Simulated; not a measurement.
System: SnGe (honeycomb monolayer).

The cell holds 2 atoms: 1 Sn and 1 Ge. Cell: a = 4.302 Å, b = 4.302 Å, c = 24.700 Å, α = 90.0°, β = 90.0°, γ = 120.0°. Vacuum lies along c.

```
Sn Ge
1.0
     4.30157    0.00000    0.00000
    -2.15078    3.72527    0.00000
     0.00000    0.00000   24.70000
Sn Ge
1 1
Direct
  0.33333 0.66667 0.48485
  0.66667 0.33333 0.51515
```

The structure was relaxed with PBEsol. The runs that relaxed it are not among those shown.

Gaps computed with an electronic-structure code without a self-energy: PBEsol 0.20 eV and PBE0 0.97 eV.

Q: Estimate the G0W0@PBEsol gap with 6×6×1 mesh, 767 empty bands, screening to 90 eV, PAW set soft_1 files.

About 0.24 eV: on its mesh the run moves the gap from 0.20 eV by +0.04 eV. Among the scalar-relativistic levels given, PBEsol is nearest (−0.04 eV). Bands and cutoff are finite, so the gap is not at the basis limit. The miss can reach some tenths of an eV and take either sign; the mesh is an error of its own. The mesh in the plane is coarse for a sheet; gap and any exciton binding can still move on denser ones. The many-body steps are scalar-relativistic: spin-orbit coupling is not in them. The program marks a band-edge row as in doubt, so the gap is less sure than its digits.

What the underlying runs cost (SnGe, 2 atoms, cutoff 420 eV), all on 8 threads of Arm Neoverse V2, shared host:

| run | level | k-mesh | empty bands | screening cutoff | frequencies | wall time |
| --- | --- | --- | --- | --- | --- | --- |
| SCF and bands | PBEsol | 6×6×1 | – | – | – | 2.4 s |
| G0W0 | PBEsol | 6×6×1 | 767 | 90 eV | contour deformation | 6.4 min |
| SCF and bands | PBE0 | 3×3×1 | – | – | – | 14 s |

[Paths, hosts, dates, memory and timing lines, banners, echoed tables and standing remarks are left out of the program output.]

[Logs are printed without paths, hosts, clocks, repeated set-up lines and the standing remarks that a program may print on its own settings, such as how far it seeks lower states.]

[Runs of the session that timed out or met a known fault of the program may be left out.]

[Cells called generated may have been cut or substituted from an entry of the Crystallography Open Database or the Materials Project.]

[Hosts, paths, dates, database ids (printed as entryN), source tags and the programs' standing remarks are cut or masked in the printed files.]
